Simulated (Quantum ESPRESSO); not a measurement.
## Collinear magnetic orders of MnPt with Quantum ESPRESSO

A self-consistent run ends on one state, which hangs on the start. Several orders of MnPt are started in Quantum ESPRESSO and their energies compared.

Method: PBEsol; plane waves with GBRV 1.5 PBEsol potentials, no spin-orbit coupling, in Quantum ESPRESSO 7.5.

## Step 1: The structure

It takes space group P4/mmm (No. 123, tetragonal). The conventional cell has a = 2.830 Å, b = 2.830 Å, c = 3.660 Å, α = 90.00°, β = 90.00°, γ = 90.00°. Mn has 8 Pt at 2.71 Å and 4 Mn at 2.83 Å nearest. Nearest to Pt lie 8 Mn at 2.71 Å and 4 Pt at 2.83 Å. Farther neighbours are not listed.

The cell comes from the Crystallography Open Database.

## Step 2: Run 1 (ferro +)

The signs are those of the starting moments on the seeded atoms, the atoms that are given a moment.

The input, pw.in:

```
&CONTROL
  calculation = 'scf'
  prefix = 'pwscf'
  outdir = './tmp'
  pseudo_dir = './pseudo'
  disk_io = 'nowf'
/
&SYSTEM
  ibrav = 0
  celldm(1) = 8
  nat = 2
  ntyp = 2
  ecutwfc = 40
  ecutrho = 280
  nbnd = 24
  occupations = 'smearing'
  smearing = 'fd'
  degauss = 0.0110248
  nspin = 2
  starting_magnetization(1) = 0.2333
  starting_magnetization(2) = 0
/
&ELECTRONS
  conv_thr = 4d-09
  electron_maxstep = 150
  mixing_beta = 0.3
/
ATOMIC_SPECIES
Mn     54.9380 mn_pbesol_v1.5.uspp.F.UPF
Pt    195.0840 pt_pbesol_v1.4.uspp.F.UPF
CELL_PARAMETERS alat
   0.6684906165864    0.0000000000000    0.0000000000000
   0.0000000000000    0.6684906165864    0.0000000000000
   0.0000000000000    0.0000000000000    0.8645497020163
ATOMIC_POSITIONS crystal
Mn      0.0000000000    0.0000000000    0.0000000000
Pt      0.5000000000    0.5000000000    0.5000000000
K_POINTS automatic
14 14 10 0 0 0
```

The run is started by

```
OMP_NUM_THREADS=1 mpirun -n 4 pw.x -nk 4 -in pw.in > pw.out
```

The program printed:

```text
Program PWSCF v.7.5 starts

     Message from routine setup:
     using ibrav=0 with symmetry is DISCOURAGED, use correct ibrav instead

     K-points division:     npool     =       4
     Subspace diagonalization in iterative solution of the eigenvalue problem:

     G-vector sticks info
     --------------------
     sticks:   dense  smooth     PW     G-vecs:    dense   smooth      PW
     Sum         641     357    121                15733     6759    1257

     Using Slab Decomposition

     bravais-lattice index     =            0
     lattice parameter (alat)  =       8.0000  a.u.
     unit-cell volume          =     197.8111 (a.u.)^3
     number of atoms/cell      =            2
     number of atomic types    =            2
     number of electrons       =        31.00
     number of Kohn-Sham states=           24
     kinetic-energy cutoff     =      40.0000  Ry
     charge density cutoff     =     280.0000  Ry
     scf convergence threshold =      4.0E-09
     mixing beta               =       0.3000
     number of iterations used =            8  plain     mixing
     Exchange-correlation= SLA  PW   PSX  PSC
                           (   1   4  10   8   0   0   0)

     celldm(1)=   8.000000  celldm(2)=   0.000000  celldm(3)=   0.000000
     celldm(4)=   0.000000  celldm(5)=   0.000000  celldm(6)=   0.000000

     crystal axes: (cart. coord. in units of alat)
               a(1) = (   0.668491   0.000000   0.000000 )
               a(2) = (   0.000000   0.668491   0.000000 )
               a(3) = (   0.000000   0.000000   0.864550 )

     reciprocal axes: (cart. coord. in units 2 pi/alat)
               b(1) = (  1.495907  0.000000  0.000000 )
               b(2) = (  0.000000  1.495907  0.000000 )
               b(3) = (  0.000000  0.000000  1.156671 )

     PseudoPot. # 1 for Mn read from file:
     mn_pbesol_v1.5.uspp.F.UPF
     Pseudo is Ultrasoft + core correction, Zval = 15.0
     Generated by new atomic code, or converted to UPF format
     Using radial grid of  859 points,  6 beta functions with:
                l(1) =   0
                l(2) =   0
                l(3) =   1
                l(4) =   1
                l(5) =   2
                l(6) =   2
     Q(r) pseudized with  8 coefficients,  rinner =    0.950   0.950   0.950
                                                       0.950   0.950

     PseudoPot. # 2 for Pt read from file:
     pt_pbesol_v1.4.uspp.F.UPF
     Pseudo is Ultrasoft + core correction, Zval = 16.0
     Generated by new atomic code, or converted to UPF format
     Using radial grid of  985 points,  6 beta functions with:
                l(1) =   0
                l(2) =   0
                l(3) =   1
                l(4) =   1
                l(5) =   2
                l(6) =   2
     Q(r) pseudized with  8 coefficients,  rinner =    1.300   1.300   1.300
                                                       1.300   1.300

     atomic species   valence    mass     pseudopotential
     Mn               15.00    54.93800     Mn( 1.00)
     Pt               16.00   195.08400     Pt( 1.00)

     Starting magnetic structure
     atomic species   magnetization
     Mn              0.233
     Pt              0.000

     16 Sym. Ops., with inversion, found

   Cartesian axes

     site n.     atom                  positions (alat units)
         1        Mn     tau(   1) = (   0.0000000   0.0000000   0.0000000  )
         2        Pt     tau(   2) = (   0.3342453   0.3342453   0.4322749  )

     number of k points=   216  Fermi-Dirac smearing, width (Ry)=  0.0110

     Number of k-points >= 100: set verbosity='high' to print them.

     Dense  grid:    15733 G-vectors     FFT dimensions: (  30,  30,  40)

     Smooth grid:     6759 G-vectors     FFT dimensions: (  24,  24,  27)

     Check: negative core charge=   -0.000034
     Generating pointlists ...
     new r_m :   0.2642 (alat units)  2.1138 (a.u.) for type    1
     new r_m :   0.2642 (alat units)  2.1138 (a.u.) for type    2

     Initial potential from superposition of free atoms

     starting charge      29.9999, renormalised to      31.0000

     negative rho (up, down):  9.176E-02 9.192E-02
     Starting wfcs are   25 randomized atomic wfcs

     Self-consistent Calculation

     iteration #  1     ecut=    40.00 Ry     beta= 0.30
     Davidson diagonalization with overlap
     ethr =  1.00E-02,  avg # of iterations =  4.3

     negative rho (up, down):  8.688E-02 8.686E-02

     total energy              =    -421.30314042 Ry
     estimated scf accuracy    <       2.45492789 Ry

     total magnetization       =     2.43 Bohr mag/cell
     absolute magnetization    =     2.61 Bohr mag/cell

     iteration #  2     ecut=    40.00 Ry     beta= 0.30
     Davidson diagonalization with overlap
     ethr =  7.92E-03,  avg # of iterations =  2.0

     negative rho (up, down):  8.685E-02 8.644E-02

     total energy              =    -421.42673663 Ry
     estimated scf accuracy    <       0.95832745 Ry

     total magnetization       =     3.21 Bohr mag/cell
     absolute magnetization    =     3.23 Bohr mag/cell

     iteration #  3     ecut=    40.00 Ry     beta= 0.30
     Davidson diagonalization with overlap
     ethr =  3.09E-03,  avg # of iterations =  1.9

     negative rho (up, down):  8.585E-02 8.508E-02

     total energy              =    -421.53192871 Ry
     estimated scf accuracy    <       1.24396447 Ry

     total magnetization       =     2.84 Bohr mag/cell
     absolute magnetization    =     2.93 Bohr mag/cell

     [... further iterations left out ...]

     iteration # 12     ecut=    40.00 Ry     beta= 0.30
     Davidson diagonalization with overlap
     ethr =  2.23E-09,  avg # of iterations =  2.0

     negative rho (up, down):  8.599E-02 8.258E-02

     total energy              =    -421.66996126 Ry
     estimated scf accuracy    <       0.00000004 Ry

     total magnetization       =     4.10 Bohr mag/cell
     absolute magnetization    =     4.18 Bohr mag/cell

     iteration # 13     ecut=    40.00 Ry     beta= 0.30
     Davidson diagonalization with overlap
     ethr =  1.34E-10,  avg # of iterations =  1.9

     negative rho (up, down):  8.599E-02 8.258E-02

     total energy              =    -421.66996129 Ry
     estimated scf accuracy    <       0.00000003 Ry

     total magnetization       =     4.10 Bohr mag/cell
     absolute magnetization    =     4.18 Bohr mag/cell

     iteration # 14     ecut=    40.00 Ry     beta= 0.30
     Davidson diagonalization with overlap
     ethr =  9.80E-11,  avg # of iterations =  1.2

     negative rho (up, down):  8.599E-02 8.258E-02

     total energy              =    -421.66996130 Ry
     estimated scf accuracy    <          5.0E-09 Ry

     total magnetization       =     4.10 Bohr mag/cell
     absolute magnetization    =     4.18 Bohr mag/cell

     iteration # 15     ecut=    40.00 Ry     beta= 0.30
     Davidson diagonalization with overlap
     ethr =  1.61E-11,  avg # of iterations =  2.0

     negative rho (up, down):  8.599E-02 8.258E-02

     Magnetic moment per site  (integrated on atomic sphere of radius R)
     atom   1 (R=0.264)  charge= 13.6092  magn=  3.6711
     atom   2 (R=0.264)  charge= 13.8800  magn=  0.3390

     End of self-consistent calculation

     Number of k-points >= 100: set verbosity='high' to print the bands.

     the Fermi energy is    18.8037 ev

!    total energy              =    -421.66996130 Ry
     estimated scf accuracy    <          1.1E-10 Ry
     smearing contrib. (-TS)   =      -0.00817869 Ry
     internal energy E=F+TS    =    -421.66178261 Ry

     The total energy is F=E-TS. E is the sum of the following terms:
     one-electron contribution =    -119.09859330 Ry
     hartree contribution      =      80.75733865 Ry
     xc contribution           =     -83.08105864 Ry
     ewald contribution        =    -300.23946933 Ry

     total magnetization       =     4.10 Bohr mag/cell
     absolute magnetization    =     4.18 Bohr mag/cell

     convergence has been achieved in  15 iterations

=------------------------------------------------------------------------------=
   JOB DONE.
=------------------------------------------------------------------------------=
```

Wall time 2.1 min (4 MPI ranks of Intel Xeon at 2.50GHz (Skylake/Cascade Lake), shared host); peak memory 0.42 GiB.

Spin moment in the atom's sphere by atom:

```
atom  spin moment in the atom's sphere (μB)
 Mn1                                   3.67
 Pt2                                   0.34
```

This step gave:

```yaml
smearing_term_ts: 0.1113 eV
magnetization: 4.103 μB
absolute_magnetization: 4.184 μB
final_state: ferromagnetic
```

## Step 3: Start 2: antiferro q=(0,1/2,1/2) +−

The cell is doubled to 4 atoms to hold this order. The wavevector q is in fractions of the reciprocal vectors of the crystal's primitive cell, as the cells of these inputs are built from it; moments change sign between cells as cos(2π q·R).

The input, pw.in:

```
&CONTROL
  calculation = 'scf'
  prefix = 'pwscf'
  outdir = './tmp'
  pseudo_dir = './pseudo'
  disk_io = 'nowf'
/
&SYSTEM
  ibrav = 0
  celldm(1) = 8
  nat = 4
  ntyp = 3
  ecutwfc = 40
  ecutrho = 280
  nbnd = 41
  occupations = 'smearing'
  smearing = 'fd'
  degauss = 0.0110248
  nspin = 2
  starting_magnetization(1) = 0.2333
  starting_magnetization(2) = -0.2333
  starting_magnetization(3) = 0
/
&ELECTRONS
  conv_thr = 8d-09
  electron_maxstep = 150
  mixing_beta = 0.3
/
ATOMIC_SPECIES
Mn1    54.9380 mn_pbesol_v1.5.uspp.F.UPF
Mn2    54.9380 mn_pbesol_v1.5.uspp.F.UPF
Pt    195.0840 pt_pbesol_v1.4.uspp.F.UPF
CELL_PARAMETERS alat
   0.6684906165864    0.0000000000000    0.0000000000000
   0.0000000000000    1.3369812331727    0.0000000000000
   0.0000000000000    0.6684906165864    0.8645497020163
ATOMIC_POSITIONS crystal
Mn1     0.0000000000    0.0000000000    0.0000000000
Mn2     0.0000000000    0.5000000000    0.0000000000
Pt      0.5000000000    0.0000000000    0.5000000000
Pt      0.5000000000    0.5000000000    0.5000000000
K_POINTS automatic
13 10 10 0 0 0
```

The program printed:

```text
[banner, memory and clock lines left out]
Program PWSCF v.7.5 starts

     Message from routine setup:
     using ibrav=0 with symmetry is DISCOURAGED, use correct ibrav instead

     bravais-lattice index     =            0
     lattice parameter (alat)  =       8.0000  a.u.
     unit-cell volume          =     395.6221 (a.u.)^3
     number of atoms/cell      =            4
     number of atomic types    =            3
     number of electrons       =        62.00
     number of Kohn-Sham states=           41
     kinetic-energy cutoff     =      40.0000  Ry
     charge density cutoff     =     280.0000  Ry
     scf convergence threshold =      8.0E-09
     mixing beta               =       0.3000
     number of iterations used =            8  plain     mixing
     Exchange-correlation= SLA  PW   PSX  PSC
                           (   1   4  10   8   0   0   0)

     celldm(1)=   8.000000  celldm(2)=   0.000000  celldm(3)=   0.000000
     celldm(4)=   0.000000  celldm(5)=   0.000000  celldm(6)=   0.000000

     crystal axes: (cart. coord. in units of alat)
               a(1) = (   0.668491   0.000000   0.000000 )
               a(2) = (   0.000000   1.336981   0.000000 )
               a(3) = (   0.000000   0.668491   0.864550 )

     reciprocal axes: (cart. coord. in units 2 pi/alat)
               b(1) = (  1.495907  0.000000  0.000000 )
               b(2) = (  0.000000  0.747954 -0.578336 )
               b(3) = (  0.000000  0.000000  1.156671 )

     PseudoPot. # 1 for Mn read from file:
     mn_pbesol_v1.5.uspp.F.UPF
     Pseudo is Ultrasoft + core correction, Zval = 15.0

     PseudoPot. # 2 for Mn read from file:
     mn_pbesol_v1.5.uspp.F.UPF
     Pseudo is Ultrasoft + core correction, Zval = 15.0

     PseudoPot. # 3 for Pt read from file:
     pt_pbesol_v1.4.uspp.F.UPF
     Pseudo is Ultrasoft + core correction, Zval = 16.0

     atomic species   valence    mass     pseudopotential
     Mn1              15.00    54.93800     Mn( 1.00)
     Mn2              15.00    54.93800     Mn( 1.00)
     Pt               16.00   195.08400     Pt( 1.00)

     Starting magnetic structure
     atomic species   magnetization
     Mn1             0.233
     Mn2            -0.233
     Pt              0.000

      8 Sym. Ops., with inversion, found

   Cartesian axes

     site n.     atom                  positions (alat units)
         1        Mn1    tau(   1) = (   0.0000000   0.0000000   0.0000000  )
         2        Mn2    tau(   2) = (   0.0000000   0.6684906   0.0000000  )
         3        Pt     tau(   3) = (   0.3342453   0.3342453   0.4322749  )
         4        Pt     tau(   4) = (   0.3342453   1.0027359   0.4322749  )

     number of k points=   217  Fermi-Dirac smearing, width (Ry)=  0.0110

     Number of k-points >= 100: set verbosity='high' to print them.

     Dense  grid:    31409 G-vectors     FFT dimensions: (  30,  60,  48)

     Smooth grid:    13551 G-vectors     FFT dimensions: (  24,  45,  36)

     Check: negative core charge=   -0.000035
     Generating pointlists ...
     new r_m :   0.2642 (alat units)  2.1138 (a.u.) for type    1
     new r_m :   0.2642 (alat units)  2.1138 (a.u.) for type    2
     new r_m :   0.2642 (alat units)  2.1138 (a.u.) for type    3

     Initial potential from superposition of free atoms

     starting charge      59.9998, renormalised to      62.0000

     negative rho (up, down):  1.899E-01 1.899E-01
     Starting wfcs are   50 randomized atomic wfcs

     Self-consistent Calculation

     iteration #  1     ecut=    40.00 Ry     beta= 0.30
     Davidson diagonalization with overlap
     ethr =  1.00E-02,  avg # of iterations =  2.1

     negative rho (up, down):  1.797E-01 1.797E-01

     total energy              =    -842.68035839 Ry
     estimated scf accuracy    <       4.75118729 Ry

     total magnetization       =    -0.00 Bohr mag/cell
     absolute magnetization    =     5.34 Bohr mag/cell

     iteration #  2     ecut=    40.00 Ry     beta= 0.30
     Davidson diagonalization with overlap
     ethr =  7.66E-03,  avg # of iterations =  2.0

     negative rho (up, down):  1.791E-01 1.791E-01

     total energy              =    -842.86511889 Ry
     estimated scf accuracy    <       2.00608640 Ry

     total magnetization       =     0.00 Bohr mag/cell
     absolute magnetization    =     6.34 Bohr mag/cell

     [... further iterations left out ...]

     iteration # 13     ecut=    40.00 Ry     beta= 0.30
     Davidson diagonalization with overlap
     ethr =  3.71E-09,  avg # of iterations =  1.9

     negative rho (up, down):  1.740E-01 1.740E-01

     total energy              =    -843.34779585 Ry
     estimated scf accuracy    <       0.00000002 Ry

     total magnetization       =    -0.00 Bohr mag/cell
     absolute magnetization    =     7.73 Bohr mag/cell

     iteration # 14     ecut=    40.00 Ry     beta= 0.30
     Davidson diagonalization with overlap
     ethr =  2.80E-11,  avg # of iterations =  4.2

     negative rho (up, down):  1.740E-01 1.740E-01

     Magnetic moment per site  (integrated on atomic sphere of radius R)
     atom   1 (R=0.264)  charge= 13.6051  magn=  3.6365
     atom   2 (R=0.264)  charge= 13.6052  magn= -3.6365
     atom   3 (R=0.264)  charge= 13.8785  magn= -0.0000
     atom   4 (R=0.264)  charge= 13.8785  magn=  0.0000

     End of self-consistent calculation

     Number of k-points >= 100: set verbosity='high' to print the bands.

     the Fermi energy is    18.9550 ev

!    total energy              =    -843.34779588 Ry
     estimated scf accuracy    <          6.8E-09 Ry
     smearing contrib. (-TS)   =      -0.01631395 Ry
     internal energy E=F+TS    =    -843.33148193 Ry

     The total energy is F=E-TS. E is the sum of the following terms:
     one-electron contribution =    -238.05411314 Ry
     hartree contribution      =     161.31647003 Ry
     xc contribution           =    -166.11490016 Ry
     ewald contribution        =    -600.47893865 Ry

     total magnetization       =    -0.00 Bohr mag/cell
     absolute magnetization    =     7.73 Bohr mag/cell

     convergence has been achieved in  14 iterations
```

It took 7.9 min on 4 MPI ranks; peak memory 0.86 GiB; 27 min of CPU time.

Spin moment in the atom's sphere by atom:

```csv
atom,spin moment in the atom's sphere (μB)
Mn1,3.64
Mn2,-3.64
Pt3,0.00
Pt4,0.00
```

Read from the output:

```yaml
smearing_term_ts: 0.2220 eV
magnetization: 0 μB
absolute_magnetization: 7.727 μB
final_state: antiferromagnetic
```

[end of part 1 of 2]

[Logs and program files are shortened in this print: banners, set-up blocks, solver, clock and traceback lines can be left out without a mark of their own.]

[Logs are printed without paths, hosts, clocks, repeated set-up lines and the standing remarks that a program may print on its own settings, such as how far it seeks lower states.]

[Hosts, paths, dates, database ids (printed as entryN), source tags and the programs' standing remarks are cut or masked in the printed files.]

[Where a cell is said to come from a database of computed structures, the database is the Materials Project.]
